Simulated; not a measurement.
# 6-layer 1T-ZnBr2 (AA) in a perpendicular field, part 3 of 3

Aim: how the 6-layer 1T-ZnBr2 (AA) screens a field along its normal, and what the field does to its bands. A positive field points along +c.

Plane-wave DFT, PBE-D3(BJ), built-in PAW.

So far, gap on the k-mesh (eV): step 2 (relaxing the slab) 3.23; step 3 (single point, field 0, start network) 3.22; step 4 (single point, field 0.1 V/Å) 2.63; step 5 (atoms held, field -0.1 V/Å) 2.63; step 6 (atoms held, field 0.2 V/Å) 1.83.

**7. Single point, field 0.3 V/Å**

Input file input.yaml:

```yaml
crystal:
  lattice:
    - [3.7438565714, 0.0, 0.0]
    - [-1.8719282857, 3.242274899, 0.0]
    - [0.0, 0.0, 52.0905495242]
  atoms:
    - { symbol: Br, position: [0.6666666667, 0.3333333333, 0.1727760617] }
    - { symbol: Zn, position: [0.0, 0.0, 0.2014250086] }
    - { symbol: Br, position: [0.3333333333, 0.6666666667, 0.2299738545] }
    - { symbol: Br, position: [0.6666666667, 0.3333333333, 0.2924282518] }
    - { symbol: Zn, position: [0.0, 0.0, 0.3209662087] }
    - { symbol: Br, position: [0.3333333333, 0.6666666667, 0.3495033064] }
    - { symbol: Br, position: [0.6666666667, 0.3333333333, 0.4117880992] }
    - { symbol: Zn, position: [0.0, 0.0, 0.4403219712] }
    - { symbol: Br, position: [0.3333333333, 0.6666666667, 0.4688547436] }
    - { symbol: Br, position: [0.6666666667, 0.3333333333, 0.5311452564] }
    - { symbol: Zn, position: [0.0, 0.0, 0.5596780288] }
    - { symbol: Br, position: [0.3333333333, 0.6666666667, 0.5882119008] }
    - { symbol: Br, position: [0.6666666667, 0.3333333333, 0.6504966936] }
    - { symbol: Zn, position: [0.0, 0.0, 0.6790337913] }
    - { symbol: Br, position: [0.3333333333, 0.6666666667, 0.7075717482] }
    - { symbol: Br, position: [0.6666666667, 0.3333333333, 0.7700261455] }
    - { symbol: Zn, position: [0.0, 0.0, 0.7985749914] }
    - { symbol: Br, position: [0.3333333333, 0.6666666667, 0.8272239383] }
kpoints:
  mp_grid: { grid: [18, 18, 1] }
  band_path:
    path: [[0, 0, 0], [0.5, 0, 0], [0.33333333, 0.33333333, 0], [0, 0, 0]]
    npoints: 16
hamiltonian:
  xc: pbe
  dispersion: d3bj
scf:
  occupations: { method: fermi_dirac, width: 0.02585 }
  convergence: { dr2_threshold: 1.0e-10 }
efield:
  axis: 3
  dipole_correction: true
  ramp_position: 0.97
  ramp_width: 0.06
  amplitude: 0.3
output:
  write_potential: true
  write_density: true
  volumetric_format: npy
```

Run with:

```sh
$ dft run input.yaml --threads 4 --pin off --max-ram 16384MiB --backend cpu --events-out ev --progress --plain --runs-dir out
```

Numbers of over 12 decimals in the logs are rounded to 6 here.

The log of the run:

```text
[...]
Crystal: 18 atoms, lattice volume = 632.307 Å³
Basis set: ecut = 420 eV, 12379 PW (Γ)
Bands: 96, of which v1, the nominal top of the filled ones, is band 78 counted from 1 (77 counted from 0)
Symmetry: 6 space group operations
k-points: 37 of 324 (time reversal used)
[...]
k-point 0: bands = [... 74 lower, 1.5466, 1.5466, 1.8595, 1.8595, 2.9563, 3.6504, 4.1847, 4.6820, ... 14 higher]
  k-point 1: bands = [... 74 lower, 1.3894, 1.4915, 1.7585, 1.8682, 3.0975, 3.7734, 4.2998, 4.7958, ... 14 higher]
  k-point 2: bands = [... 74 lower, 1.3091, 1.3807, 1.4864, 1.8730, 3.4220, 4.0458, 4.5536, 5.0475, ... 14 higher]
  k-point 36: bands = [... 74 lower, 0.7028, 0.7598, 1.2516, 1.3224, 3.6145, 4.1504, 4.6472, 5.1408, ... 14 higher]
[key lines of the parts left out:]
SCF converged after 14 iterations
Free energy (F): -53331.671991 eV
Fermi energy:    2.396195 eV
Dipole field:    D = 0.158286 V/Å  (p = 0.553108 e·Å, saw-weighted, corrected)
```

Wall time 3.7 min (4 threads of Arm Neoverse V1, shared host); peak memory 3.1 GiB; 15 min of CPU time.

The dipole is 0.553 e·Å, and the gap 1.007 eV.

**8. Response, atoms held**

This step: plane-wave DFT, PBE-D3(BJ), built-in PAW; response to a field along the normal, atoms held.

The dipoles give the slope, and the difference of two potentials shows where the field is screened.

This step gave:

| Quantity | Value |
| --- | --- |
| equivalent conductor thickness p/(ε₀AE) | 27.47 Å |
| distance between the outer atoms | 34.09 Å |

Dipole of the cell against applied field:

| applied field (V/Å) | dipole of the cell (e·Å) |
| --- | --- |
| -0.100 | -0.184 |
| 0.000 | 0 |
| 0.100 | 0.184 |
| 0.200 | 0.369 |
| 0.300 | 0.553 |

The local field over applied field oscillates, so the rows of the table below give means over windows of 6.22 Å about each position, cut where the curve ends. Its maxima inside the range that stand out by 2 % of the span (Å: value): 13.6: 0.426, 19.8: 0.424, 26.0: 0.424, 32.3: 0.424, 38.3: 0.424. Its minima: 10.6: 0.140, 16.8: 0.139, 22.9: 0.139, 29.1: 0.139, 35.3: 0.139, 41.5: 0.140.

Local field over the applied field, running mean. From the potentials at -0.1 and 0.1 V/Å; running mean over 2.8 Å. Table of local field over applied field by z; means over each step:

| z (Å) | local field over applied field |
| --- | --- |
| 7.16 | 0.659 |
| 13.38 | 0.266 |
| 19.60 | 0.265 |
| 25.82 | 0.265 |
| 32.04 | 0.265 |
| 38.26 | 0.266 |
| 44.48 | 0.579 |

The induced electron density oscillates, so the rows of the table below give means over windows of 3.04 Å about each position, cut where the curve ends. Its maxima inside the range that stand out by 2 % of the span (Å: e/Å³ per V/Å): 8.1: 0.00359, 11.1: 0.00144, 14.5: 0.00295, 17.4: 0.00142, 20.5: 0.00306, 23.6: 0.00142, 26.8: 0.00307, 29.7: 0.00141, 33.0: 0.00307, 36.0: 0.00141, 39.2: 0.00308, 42.3: 0.00147. Its minima: 9.8: -0.00147, 12.9: -0.00308, 16.2: -0.00142, 19.1: -0.00307, 22.4: -0.00141, 25.3: -0.00307, 28.5: -0.00142, 31.4: -0.00294, 34.7: -0.00142, 37.8: -0.00307, 40.9: -0.00144, 44.0: -0.00359.

Electrons, planar mean, per unit field. Induced electron density against z; means over each step:

```
z (Å)  induced electron density (e/Å³ per V/Å)
 5.57                                   1.8e-4
 8.61                                  0.00127
11.65                                  -6.6e-4
14.69                                   7.3e-4
17.73                                  -6.0e-4
20.77                                   6.7e-4
23.81                                  -5.3e-4
26.85                                   5.9e-4
29.89                                  -4.6e-4
32.93                                   4.9e-4
35.97                                  -3.7e-4
39.01                                   3.8e-4
42.05                                  -2.7e-4
45.09                                 -0.00141
```

The smaller of the gaps on the path and on the k-mesh, counted as 0 under 0.03 eV; in a wide-gap layer a fall can come from a state in the tilted vacuum. Table of gap by applied field:

| applied field (V/Å) | gap (eV) |
| --- | --- |
| -0.100 | 2.63 |
| 0.000 | 3.22 |
| 0.100 | 2.63 |
| 0.200 | 1.83 |
| 0.300 | 1.01 |

By hand: between -0.1 and 0.1 V/Å the dipole changes by 0.3686 e·Å, a slope of 1.843 e·Å²/V. A perfect conductor of thickness t has p = ε₀AEt, so t = 180.95 × 1.843 / 12.139 = 27.47 Å (e/ε₀ = 180.95 V·Å, A in Å²).

The induced dipole is that of a conductor 27.47 Å thick.

**9. What came out**

- gap without field: 3.22 eV
- ionisation energy, upper face: 6.96 eV
- electron affinity, upper face: 3.73 eV
- equivalent conductor thickness, atoms held: 27.5 Å

**Reading.** The induced dipole equals that of a perfect conductor 27.47 Å thick, while the outer atoms lie 34.09 Å apart; an out-of-plane ε follows only once a thickness t is chosen, by 1 − 1/ε = 27.47 Å / t. The gap goes from 3.22 eV to 1.01 eV at 0.3 V/Å. In a field the lowest empty level of a wide-gap layer can be a state in the vacuum, whose place depends on the cell. With the field reversed the gap is 2.63 eV at -0.1 V/Å. Semilocal functionals give gaps that are too small, and excitons are not included. Spin-orbit coupling is left out.

[Logs are printed without paths, hosts, clocks, repeated set-up lines and the standing remarks that a program may print on its own settings, such as how far it seeks lower states.]

[Hosts, paths, dates, database ids (printed as entryN), source tags and the programs' standing remarks are cut or masked in the printed files.]

[Maps of the electrostatic potential energy from the program leave out the sawtooth potential of an applied field or a dipole correction, so their vacuum need not be flat; planar profiles and work functions include it.]
